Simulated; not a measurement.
Entries from a set of simulations; values are calculated unless marked as measured.

**How Fe(110) screens a field**

The cell holds 5 atoms: 5 Fe. Cell: a = 2.485 Å, b = 2.485 Å, c = 26.118 Å, α = 90.0°, β = 90.0°, γ = 70.5°. Vacuum lies along c.

```yaml
method: plane-wave DFT, r2SCAN, built-in PAW (and 1 further level or step)
program: unnamed code
settings_of_one_run: cutoff 500 eV, 22×22×1 k-mesh, Fermi-Dirac occupations, smearing width 0.1 eV, collinear spin, metal Fe, face 110, 5 layers, starting moments 2.5 2.5 2.5 2.5 2.5 μB
cost: 10 runs, 61 min in all on 4 threads of Arm Neoverse V1, shared host (the runs of this entry)
notes: The run is spin-polarised, with a total moment of 13.73 μB a cell (absolute 15.20). The program’s warnings: stability check not made and xc potential rough in thin density. The atoms are held at bulk positions with the tabulated experimental lattice constant.
work_function: 4.85 eV
image_plane_upper_face: 2.00 Å
induced_electrons_on_the_upper_face_over_eps_0e: -1.00
equivalent_conductor_thickness_p_eps_0ae: 12.1 Å
inner_field_over_outer_field: 9.7e-4
```

The induced charge has its centre 2.00 Å outside the outermost atoms; this is the plane from which a capacitor's gap or an image potential counts. The equivalent conductor thickness exceeds the distance between the outer atoms by 4.03 Å, about the sum of the two image-plane distances.

[Logs are printed without paths, hosts, clocks, repeated set-up lines and the standing remarks that a program may print on its own settings, such as how far it seeks lower states.]

[Hosts, paths, dates, database ids (printed as entryN), source tags and the programs' standing remarks are cut or masked in the printed files.]

[Maps of the electrostatic potential energy from the program leave out the sawtooth potential of an applied field or a dipole correction, so their vacuum need not be flat; planar profiles and work functions include it.]
